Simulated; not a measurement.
1T-SrBrI monolayer in a perpendicular field. The cell holds 3 atoms: 1 I, 1 Sr and 1 Br. Cell: a = 4.658 Å, b = 4.658 Å, c = 21.374 Å, α = 90.0°, β = 90.0°, γ = 120.0°. Vacuum lies along c. The calculation used plane-wave DFT, r2SCAN-D4, built-in PAW (and 11 further levels or steps), with cutoff 500 eV, 12×12×1 k-mesh, smearing width 0.02585 eV, 1 layers, stack 1T-SrBrI monolayer in one of its runs. The gap without field is 5.00 eV, the ionisation energy, upper face is 7.00 eV and the electron affinity, upper face is 1.99 eV. The step between the vacuum levels is -0.374 eV and the equivalent conductor thickness, atoms held is 4.45 Å. The equivalent conductor thickness, atoms relaxed is 5.02 Å, the equivalent conductor thickness, LDA is 4.56 Å and the equivalent conductor thickness, PBE is 4.55 Å. The equivalent conductor thickness, r2SCAN is 4.45 Å and the equivalent conductor thickness, HSE06 is 4.43 Å. It took 19 runs, 9.3 min in all on 4 threads of Intel Xeon Platinum 8175M at 2.50GHz (Skylake/Cascade Lake), shared host (the runs of this entry). The induced dipole equals that of a perfect conductor 4.45 Å thick, while the outer atoms lie 3.37 Å apart; an out-of-plane ε follows only once a thickness t is chosen, by 1 − 1/ε = 4.45 Å / t. The two faces differ: the vacuum level above lies 0.37 eV lower than the one below. The program's warnings: xc potential rough in thin density. Across the functionals the thickness runs from 4.43 to 4.56 Å; those runs use a coarser k-mesh, so they are to be compared with each other. Semilocal functionals give gaps that are too small, and excitons are not included. Spin-orbit coupling is left out, which matters for the bands of elements this heavy.

```xyz
3
Lattice="4.6576 0.0000 0.0000 -2.3288 4.0336 0.0000 0.0000 0.0000 21.3737" Properties=species:S:1:pos:R:3
I     2.3288    1.3445    9.0000
Sr    0.0000    0.0000   10.8724
Br    0.0000    2.6891   12.3737
```

[Logs are printed without paths, hosts, clocks, repeated set-up lines and the standing remarks that a program may print on its own settings, such as how far it seeks lower states.]

[Hosts, paths, dates, database ids (printed as entryN), source tags and the programs' standing remarks are cut or masked in the printed files.]

[Maps of the electrostatic potential energy from the program leave out the sawtooth potential of an applied field or a dipole correction, so their vacuum need not be flat; planar profiles and work functions include it.]
